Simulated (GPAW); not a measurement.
# Quasiparticle gap of ZrS2 (2H monolayer) in GPAW

Wanted: ground state, empty states, screening and self-energy for ZrS2 (2H monolayer).

Main program and level: GPAW 26.7.0; LDA and many-body steps on it, plane waves.

### 1. The structure

The cell holds 3 atoms: 1 Zr and 2 S. Cell: a = 3.652 Å, b = 3.652 Å, c = 14.600 Å, α = 90.0°, β = 90.0°, γ = 120.0°. Vacuum lies along c.

The start is a generated structure, not a measured one.

### 2. Relaxation

This step: GPAW 26.7.0; DFT, LDA, plane waves, PAW.

Gaps follow bond lengths, so the structure is brought to rest first.

run.py

```python
import json
import numpy as np
from gpaw.mpi import world
from ase import Atoms
from ase.constraints import FixSymmetry
from ase.filters import FrechetCellFilter
from ase.optimize import BFGS
from gpaw import GPAW, PW, FermiDirac

atoms = Atoms(['Zr', 'S', 'S'],
    cell=[[3.6520437500, 0.0000000000, 0.0000000000],
      [-1.8260218750, 3.1627626632, 0.0000000000],
      [0.0000000000, 0.0000000000, 14.6000000000]],
    scaled_positions=[[0.3333333333, 0.6666666667, 0.5000000000],
      [0.6666666667, 0.3333333333, 0.6221155822],
      [0.6666666667, 0.3333333333, 0.3778844178]],
    pbc=(True, True, False))
atoms.set_constraint(FixSymmetry(atoms))
atoms.calc = GPAW(mode=PW(550),
    xc='LDA',
    kpts={'size': (9, 9, 1), 'gamma': True},
    occupations=FermiDirac(0.02),
    convergence={'density': 1e-5},
    txt='relax.txt')
steps = []
opt = BFGS(FrechetCellFilter(atoms, mask=[1, 1, 0, 0, 0, 1]), logfile='bfgs.log')
opt.attach(lambda: steps.append([atoms.get_potential_energy(), atoms.cell[:], atoms.positions.copy(), atoms.get_forces()]))
converged = opt.run(fmax=0.03, steps=50)
res = {'converged': bool(converged), 'steps': steps, 'cell': atoms.cell[:], 'frac': atoms.get_scaled_positions()}

if world.rank == 0:
    with open('result.json', 'w') as f:
        json.dump(res, f, default=lambda x: x.tolist())
```

On the command line:

```console
$ mpirun -n 8 gpaw python run.py
```

Numbers of over 12 decimals in the logs are rounded to 6 here.

Output:

```text
Step     Time          Energy          fmax
BFGS:    0       -20.609240        2.981337
BFGS:    1       -20.938003        2.577568
BFGS:    2       -21.631318        0.379722
BFGS:    3       -21.641539        0.119740
BFGS:    4       -21.642351        0.006738
```

It took 21 s on 8 MPI ranks of Arm Neoverse V1, shared host; peak memory 1.5 GiB.

The steps of the relaxation:

```csv
step,energy less that of the first step (eV),largest force (eV/Å)
1,0.0000,2.9813
2,-0.3288,2.5776
3,-1.0221,0.3797
4,-1.0323,0.1197
5,-1.0331,0.0067
```

The atoms that moved most (Å):

```csv
atom,dx,dy,dz,length
S3,0.000,0.000,0.223,0.223
S2,0.000,0.000,-0.223,0.223
```

The relaxed structure:

```cif
data_structure
_symmetry_space_group_name_H-M 'P 1'
_symmetry_Int_Tables_number 1
_cell_length_a 3.4868
_cell_length_b 3.4868
_cell_length_c 14.6000
_cell_angle_alpha 90.000
_cell_angle_beta 90.000
_cell_angle_gamma 120.000
_cell_volume 153.72
loop_
_atom_site_label
_atom_site_type_symbol
_atom_site_fract_x
_atom_site_fract_y
_atom_site_fract_z
_atom_site_occupancy
Zr1 Zr 0.33333 0.66667 0.50000 1
S2 S 0.66667 0.33333 0.60686 1
S3 S 0.66667 0.33333 0.39314 1
```

### 3. Ground state

The ground-state density comes first.

run.py

```python
import json
import numpy as np
from gpaw.mpi import world
from ase import Atoms
from gpaw import GPAW, PW, FermiDirac

atoms = Atoms(['Zr', 'S', 'S'],
    cell=[[3.4867965936, 0.0000000000, 0.0000000000],
      [-1.7433982968, 3.0196544278, 0.0000000000],
      [0.0000000000, 0.0000000000, 14.6000000000]],
    scaled_positions=[[0.3333333333, 0.6666666667, 0.5000000000],
      [0.6666666667, 0.3333333333, 0.6068574883],
      [0.6666666667, 0.3333333333, 0.3931425117]],
    pbc=(True, True, False))
calc = GPAW(mode=PW(450),
    xc='LDA',
    kpts={'size': (12, 12, 1), 'gamma': True},
    occupations=FermiDirac(0.001),
    nbands=-7,
    convergence={'density': 1e-6, 'bands': -3},
    maxiter=100,
    txt='gs.txt')
atoms.calc = calc
res = {'energy': atoms.get_potential_energy()}
kpts = calc.get_ibz_k_points()
res['kpts'] = kpts
res['eigenvalues'] = [calc.get_eigenvalues(kpt=k) for k in range(len(kpts))]
res['n_electrons'] = calc.get_number_of_electrons()
calc.write('gs.gpw')

if world.rank == 0:
    with open('result.json', 'w') as f:
        json.dump(res, f, default=lambda x: x.tolist())
```

On the command line:

```console
$ mpirun -n 8 gpaw python run.py
```

Output:

```text
__  _  _
 | _ |_)|_||  |
 |__||  | ||/\| - 26.7.0

Input parameters:
  mode=PW(ecut=450.000000),
  convergence={'density': 1e-06, 'bands': -3},
  kpts=MonkhorstPack(size=(12, 12, 1), gamma=True),
  maxiter=100,
  nbands=-7,
  occupations=Occupations(name='fermi-dirac', width=0.001, fixmagmom=False),
  xc=XC(name='LDA')
  [... matrices ...]
Diagonalizing LCAO Hamiltonian
Converting LCAO to pw mode

           S

        Zr

           S

Atoms  # Å, Bohr magnetons
|   | symbol |         x |        y |        z |    initial magnetic moments |
| 0 |     Zr | -0.000000 | 2.013103 | 7.300000 | ( 0.0000,  0.0000,  0.0000) |
| 1 |      S |  1.743398 | 1.006551 | 8.860119 | ( 0.0000,  0.0000,  0.0000) |
| 2 |      S |  1.743398 | 1.006551 | 5.739881 | ( 0.0000,  0.0000,  0.0000) |

Unit cell  # Å
| periodic |         x |        y |         z |   lengths |     angles |
|      yes |  3.486797 | 0.000000 |  0.000000 |  3.486797 |  90.000000 |
|      yes | -1.743398 | 3.019654 |  0.000000 |  3.486797 |  90.000000 |
|       no |  0.000000 | 0.000000 | 14.600000 | 14.600000 | 120.000000 |

Number of symmetries: 12
Symmetry operations  # r_c * U_cc + t_c -> r_c
|    | kind |            matrix            |
|  0 |  σ   |  1, 1, 0,  0,-1, 0,  0, 0, 1 |
|  1 |  C2  |  1, 1, 0,  0,-1, 0,  0, 0,-1 |
|  2 |  E   |  1, 0, 0,  0, 1, 0,  0, 0, 1 |
|  3 |  σ   |  1, 0, 0,  0, 1, 0,  0, 0,-1 |
|  4 |  C3  |  0, 1, 0, -1,-1, 0,  0, 0, 1 |
|  5 |  S3  |  0, 1, 0, -1,-1, 0,  0, 0,-1 |
|  6 |  σ   |  0,-1, 0, -1, 0, 0,  0, 0, 1 |
|  7 |  C2  |  0,-1, 0, -1, 0, 0,  0, 0,-1 |
|  8 |  σ   | -1, 0, 0,  1, 1, 0,  0, 0, 1 |
|  9 |  C2  | -1, 0, 0,  1, 1, 0,  0, 0,-1 |
| 10 |  C3  | -1,-1, 0,  1, 0, 0,  0, 0, 1 |
| 11 |  S3  | -1,-1, 0,  1, 0, 0,  0, 0,-1 |

BZ-sampling:
  Number of BZ points: 144
  Number of IBZ points: 19

  Monkhorst-Pack size: [12, 12, 1]
  Monkhorst-Pack shift: [0.041667, 0.041667, 0.0]

K-points  # in reciprocal-cell coordinates
|     |                                coordinates |     weight |
|   0 | ( -0.00000000,  -0.00000000,   0.00000000) | 0.00694444 |
|   1 | (  0.08333333,  -0.00000000,   0.00000000) | 0.04166667 |
|   2 | (  0.16666667,  -0.08333333,   0.00000000) | 0.04166667 |
|   3 | (  0.16666667,  -0.00000000,   0.00000000) | 0.04166667 |
|   4 | (  0.25000000,  -0.08333333,   0.00000000) | 0.08333333 |
|   5 | (  0.25000000,  -0.00000000,   0.00000000) | 0.04166667 |
|   6 | (  0.33333333,  -0.16666667,   0.00000000) | 0.04166667 |
|   7 | (  0.33333333,  -0.08333333,   0.00000000) | 0.08333333 |
|   8 | (  0.33333333,  -0.00000000,   0.00000000) | 0.04166667 |
|   9 | (  0.33333333,   0.33333333,   0.00000000) | 0.01388889 |
| ... |                                            |            |
|  18 | (  0.50000000,   0.50000000,   0.00000000) | 0.02083333 |

Plane wave coefficients: 3378
Cutoff: 450.000000 eV

Spin-components: 1 (collinear spins)
Bands:           19
Projectors:      16
Spin-degeneracy: 2
Datatype:        complex128

  Storage: CPU
  Wave functions: 18_939_504 bytes (2_367_438 per core)
  Projectors: 22_926_768 bytes (2_865_846 per core)
  [... matrices ...]
Parallelization:
  kpt:    4
  domain: 2
  band:   1

Density:
  Valence electrons: 24.0
  Components: 1
  Grid points: [18 18 72]
  Charge: 0.0  # |e|

Potential:
  Grid points: [18 18 72]

species:
  Zr:
    name:    Zirconium
    Z:       40.0
    valence: 12
    core:    28
    charge:  0.0  # [|e|]
    compensation charges:
      type: gauss
      rc: 0.40  # [Å]
      lmax: 2
    cutoffs:
      filter: 2.39  # [Å]
      core: 1.59  # [Å]
    projectors
    | kind |    occ | energy [eV] | rcut [Å] |
    |   4s |  2.000 |     -54.491 |    1.323 |
    |   5s |  2.000 |      -4.587 |    1.323 |
    |   4p |  6.000 |     -32.510 |    1.334 |
    |   5p |  0.000 |      -1.548 |    1.334 |
    |   4d |  2.000 |      -3.736 |    1.244 |
    |    d |        |      23.475 |    1.244 |

    Using partial waves for Zr as LCAO basis

  S:
    name:    Sulfur
    Z:       16.0
    valence: 6
    core:    10
    charge:  0.0  # [|e|]
    compensation charges:
      type: gauss
      rc: 0.24  # [Å]
      lmax: 2
    cutoffs:
      filter: 1.77  # [Å]
      core: 1.66  # [Å]
    projectors
    | kind |    occ | energy [eV] | rcut [Å] |
    |   3s |  2.000 |     -17.278 |    0.974 |
    |   3p |  4.000 |      -7.106 |    0.979 |
    |    s |        |       9.933 |    0.974 |
    |    p |        |      20.105 |    0.979 |
    |    d |        |       0.000 |    0.900 |

    Using partial waves for S as LCAO basis

Reference energy: -119435.730582  # eV

eigensolver:
  PPCG
  Converge bands: -3
  niter=2

density mixing:
  MSR1-Mixer
  Pratt-step length: 0.05
  Maximum mixing coefficient: 0.75
  Old densities: 10
  SVD Regularization: 0.005
  Good broyden scale: 1.0
  Trust region scale: 1.0
  Backstep threshold: 4.0
  History deletion threshold: 6.0
  Fourier metric: weight=20.0, sigma=0.015

occupation numbers:
  Fermi-Dirac:
    width: 0.0010  # eV

poisson solver:
  ecut: 3600.000000  # eV

xc functional:
  name: None

Initialization done in: 0.994 s

convergence criteria:
- Maximum integral of absolute [dens]ity change: 1e-06 electrons / valence electron
- Maximum [total energy] change in last 3 cyles: 0.0005 eV / valence electron
- Maximum integral of absolute [eigenst]ate change: 4e-08 eV^2 / valence electron
maximum number of iterations: 100

SCF iterations
|iter     |     time |      energy | eigst |  dens |
|iter:   1|  |  -22.335595 | +0.73 |       |
|iter:   2|  |  -22.200737 | -0.77 | -1.05 |
|iter:   3|  |  -21.681922 | -0.85 | -1.10 |
|iter:   4|  |  -21.620575 | -1.16 | -1.50 |
|iter:   5|  |  -21.605462 | -2.04 | -1.75 |
|iter:   6|  |  -21.602659 | -3.17 | -2.05 |
|iter:   7|  |  -21.602666c| -4.39 | -3.12 |
|iter:   8|  |  -21.602669c| -5.35 | -3.59 |
|iter:   9|  |  -21.602669c| -6.46 | -4.30 |
|iter:  10|  |  -21.602669c| -7.36 | -4.91 |
|iter:  11|  |  -21.602669c| -7.68c| -5.47 |
|iter:  12|  |  -21.602669c| -8.18c| -6.10c|

Converged in 12 steps
SCF loop duration: 4.650 s (0.388 s/step)
Energy contributions relative to reference atoms: (reference = -119435.730582)
  [... matrices ...]
Energy contributions:
  Kinetic:          20.352221
  Coulomb:         -22.310552
  Zero:              0.332501
  External:          0.000000
  Xc:              -19.976839
  Entropy:          -0.000000
  Spinorbit:         0.000000
  ----------------------------
  Free energy:     -21.602669
  Extrapolated:    -21.602669

dipole moment: (-0.204375, 0.117997, 0.000004)  # |e|*Ang

Fermi level: -1.729
Eigenvalues  # (at kpt = [-0.000, -0.000, 0.000])
| band index |      eig [eV] | occ [0-2] |
|          0 |       -50.121 |     2.000 |
|        ... |               |           |
|          4 |       -14.344 |     2.000 |
|          5 |       -13.035 |     2.000 |
|          6 |        -5.920 |     2.000 |
|          7 |        -3.500 |     2.000 |
|          8 |        -3.500 |     2.000 |
|          9 |        -2.473 |     2.000 |
|         10 |        -2.473 |     2.000 |
|         11 |        -2.346 |     2.000 |
|         12 |         0.413 |     0.000 |
|         13 |         2.008 |     0.000 |
|         14 |         2.008 |     0.000 |
|         15 |         2.129 |     0.000 |
|         16 |         2.129 |     0.000 |
|         17 |         3.070 |     0.000 |
|         18 |         4.992 |     0.000 |

Gap: 0.901 eV
Transition (v -> c):
  (s=0, k=2, n=11, [0.17, -0.08, 0.00]) -> (s=0, k=12, n=12, [0.42, -0.00, 0.00])
Direct/indirect transitions are different
Direct gap: 1.106 eV
Transition at: (s=0, k=6, n=11, [0.33, -0.17, 0.00])
vacuum-level: 5.074  # V
# Writing to gs.gpw (mode='')
  [... matrices ...]
```

It took 7.8 s on 8 MPI ranks; peak memory 1.3 GiB; 56 s of CPU time.

This step gave:

| Item | Value |
| --- | --- |
| total energy | -21.60 eV |
| gap | 0.9006 eV |
| k of the valence top | 0.1667, -0.0833, 0 |
| k of the conduction bottom | 0.4167, 0, 0 |
| least direct gap | 1.106 eV |

The gap is indirect, with the least direct gap 0.21 eV higher.

### 4. Bands along the symmetry lines

Levels along a band path, at the cheap level, show where the edges lie and whether the meshes to come will hold them.

run.py

```python
import json
import numpy as np
from gpaw.mpi import world
from gpaw import GPAW

path = [[0.000000, 0.000000, 0.000000],
    [0.062500, 0.000000, 0.000000],
    [0.125000, 0.000000, 0.000000],
    [0.187500, 0.000000, 0.000000],
    [0.250000, 0.000000, 0.000000],
    [0.312500, 0.000000, 0.000000],
    [0.375000, 0.000000, 0.000000],
    [0.437500, 0.000000, 0.000000],
    [0.500000, 0.000000, 0.000000],
    [0.479167, 0.041667, 0.000000],
    [0.458333, 0.083333, 0.000000],
    [0.437500, 0.125000, 0.000000],
    [0.416667, 0.166667, 0.000000],
    [0.395833, 0.208333, 0.000000],
    [0.375000, 0.250000, 0.000000],
    [0.354167, 0.291667, 0.000000],
    [0.333333, 0.333333, 0.000000],
    [0.291667, 0.291667, 0.000000],
    [0.250000, 0.250000, 0.000000],
    [0.208333, 0.208333, 0.000000],
    [0.166667, 0.166667, 0.000000],
    [0.125000, 0.125000, 0.000000],
    [0.083333, 0.083333, 0.000000],
    [0.041667, 0.041667, 0.000000],
    [0.000000, 0.000000, 0.000000]]
calc = GPAW('gs.gpw').fixed_density(kpts=path,
    symmetry='off',
    nbands=22,
    convergence={'bands': 18},
    txt='bands.txt')
res = {}
kpts = calc.get_ibz_k_points()
res['kpts'] = kpts
res['eigenvalues'] = [calc.get_eigenvalues(kpt=k) for k in range(len(kpts))]
res['n_electrons'] = calc.get_number_of_electrons()

if world.rank == 0:
    with open('result.json', 'w') as f:
        json.dump(res, f, default=lambda x: x.tolist())
```

On the command line:

```console
$ mpirun -n 8 gpaw python run.py
```

Output:

```text
Diagonalizing LCAO Hamiltonian
Converting LCAO to pw mode
convergence criteria:
- Maximum integral of absolute [eigenst]ate change: 4e-08 eV^2 / valence electron
maximum number of iterations: 100

SCF iterations
|iter     |     time |      energy | eigst |  dens |
|iter:   1|  |             | +1.07 |       |
|iter:   2|  |             | -0.13 |       |
|iter:   3|  |             | -0.94 |       |
[...]
|iter:  10|  |             | -6.26 |       |
|iter:  11|  |             | -6.95 |       |
|iter:  12|  |             | -7.57c|       |
SCF steps: 12
  __  _  _
 | _ |_)|_||  |
 |__||  | ||/\| - 26.7.0

Input parameters:
  mode=PW(ecut=450.000000),
  convergence={'bands': 18},
  gpts=array([18, 18, 72]),
  kpts=KPoints(kpts=array([[0.      , 0.      , 0.      ],
         [0.0625  , 0.      , 0.      ],
         [0.125   , 0.      , 0.      ],
         [0.1875  , 0.      , 0.      ],
[...]
[0.479167, 0.041667, 0.      ],
         [0.458333, 0.083333, 0.      ],
[...]
[0.416667, 0.166667, 0.      ],
[...]
[0.25    , 0.25    , 0.      ],
[...]
[0.125   , 0.125   , 0.      ],
         [0.083333, 0.083333, 0.      ],
         [0.041667, 0.041667, 0.      ],
         [0.      , 0.      , 0.      ]])),
  maxiter=100,
  nbands=22,
  occupations=Occupations(name='fermi-dirac', width=0.001, fixmagmom=False),
  parallel={},
  symmetry=Symmetry(point_group=False, time_reversal=False),
  xc=XC(name='LDA')
  [... matrices ...]
timing:  # [seconds]
  Total: 0.030  # ━━━━━━━━━━━━━━━━━━━━━━━━━━━━━━━━━━━━━━━━━━━━━━━━━━━━━━━━━━━
```

Run time: 9.3 s. Hardware: 8 MPI ranks; peak memory 1.3 GiB; 68 s of CPU time.

Numbers from this step:

| Item | Value |
| --- | --- |
| gap | 0.8343 eV |
| k of the valence top | 0.125, 0.125, 0 |
| k of the conduction bottom | 0.375, 0, 0 |
| least direct gap | 1.103 eV |

The gap is 0.834 eV, −0.066 eV from the run before at this level.

The electronic bands at the labelled points (eV, zero at the top of the highest filled band):

```csv
point,band 9,band 10,band 11,band 12,band 13,band 14,band 15,band 16
Γ,-1.58,-0.55,-0.55,-0.42,2.34,3.93,3.93,4.05
halfway,-2.09,-1.34,-1.02,-0.19,1.21,3.88,4.07,4.27
M,-2.60,-1.91,-0.53,-0.43,0.94,4.29,4.62,4.99
halfway,-2.55,-1.73,-1.40,-0.47,1.18,3.86,4.94,5.38
K,-2.63,-2.38,-1.50,-0.63,1.58,3.17,5.23,5.42
halfway,-2.30,-1.69,-1.12,-0.05,1.06,3.75,4.25,4.29
Γ,-1.58,-0.55,-0.55,-0.42,2.34,3.93,3.93,4.05
```

### 5. Empty states on the mesh, 12×12×1 mesh, 259 bands

The sums over transitions need many empty states on a uniform mesh; this step solves for them.

run.py

```python
import json
import numpy as np
from gpaw.mpi import world
from gpaw import GPAW

calc = GPAW('gs.gpw').fixed_density(kpts={'size': (12, 12, 1), 'gamma': True},
    parallel={'domain': 1, 'band': 1},
    txt='nscf.txt')
calc.diagonalize_full_hamiltonian(nbands=259)
calc.write('full.gpw', mode='all')
res = {}
kpts = calc.get_ibz_k_points()
res['kpts'] = kpts
res['eigenvalues'] = [calc.get_eigenvalues(kpt=k) for k in range(len(kpts))]
res['n_electrons'] = calc.get_number_of_electrons()

if world.rank == 0:
    with open('result.json', 'w') as f:
        json.dump(res, f, default=lambda x: x.tolist())
```

On the command line:

```console
$ mpirun -n 8 gpaw python run.py
```

Output:

```text
Diagonalizing LCAO Hamiltonian
Converting LCAO to pw mode
convergence criteria:
- Maximum integral of absolute [eigenst]ate change: 4e-08 eV^2 / valence electron
maximum number of iterations: 100

SCF iterations
|iter     |     time |      energy | eigst |  dens |
|iter:   1|  |             | +0.76 |       |
|iter:   2|  |             | -0.62 |       |
|iter:   3|  |             | -1.34 |       |
[...]
|iter:  12|  |             | -6.86 |       |
|iter:  13|  |             | -7.24 |       |
|iter:  14|  |             | -7.84c|       |
SCF steps: 14
  __  _  _
 | _ |_)|_||  |
 |__||  | ||/\| - 26.7.0

Input parameters:
  mode=PW(ecut=450.000000),
  convergence={'density': 1e-06, 'bands': -3},
  gpts=array([18, 18, 72]),
  kpts=MonkhorstPack(size=(12, 12, 1), gamma=True),
  maxiter=100,
  nbands=19,
  occupations=Occupations(name='fermi-dirac', width=0.001, fixmagmom=False),
  parallel={'domain': 1, 'band': 1},
  xc=XC(name='LDA')
Matrix size: 3279x3279
# Writing to full.gpw (mode='all')
  [... matrices ...]

timing:  # [seconds]
  Total: 114.112  # ━━━━━━━━━━━━━━━━━━━━━━━━━━━━━━━━━━━━━━━━━━━━━━━━━━━━━━━━━
```

The job ended after 2 min (8 MPI ranks; peak memory 8.2 GiB).

This step gave:

* gap: 0.9006 eV
* k of the valence top: 0.1667, -0.0833, 0
* k of the conduction bottom: 0.4167, 0, 0
* least direct gap: 1.106 eV
* k points computed: 19
* lowest point of the top converged band, above the valence top: 76.4554 eV

On this mesh the gap is 0.901 eV.

(Continued in part 2 of 2.)

[Paths, hosts, dates, memory and timing lines, banners, echoed tables and standing remarks are left out of the program output.]

[Logs are printed without paths, hosts, clocks, repeated set-up lines and the standing remarks that a program may print on its own settings, such as how far it seeks lower states.]

[Runs of the session that timed out or met a known fault of the program may be left out.]

[Hosts, paths, dates, database ids (printed as entryN), source tags and the programs' standing remarks are cut or masked in the printed files.]
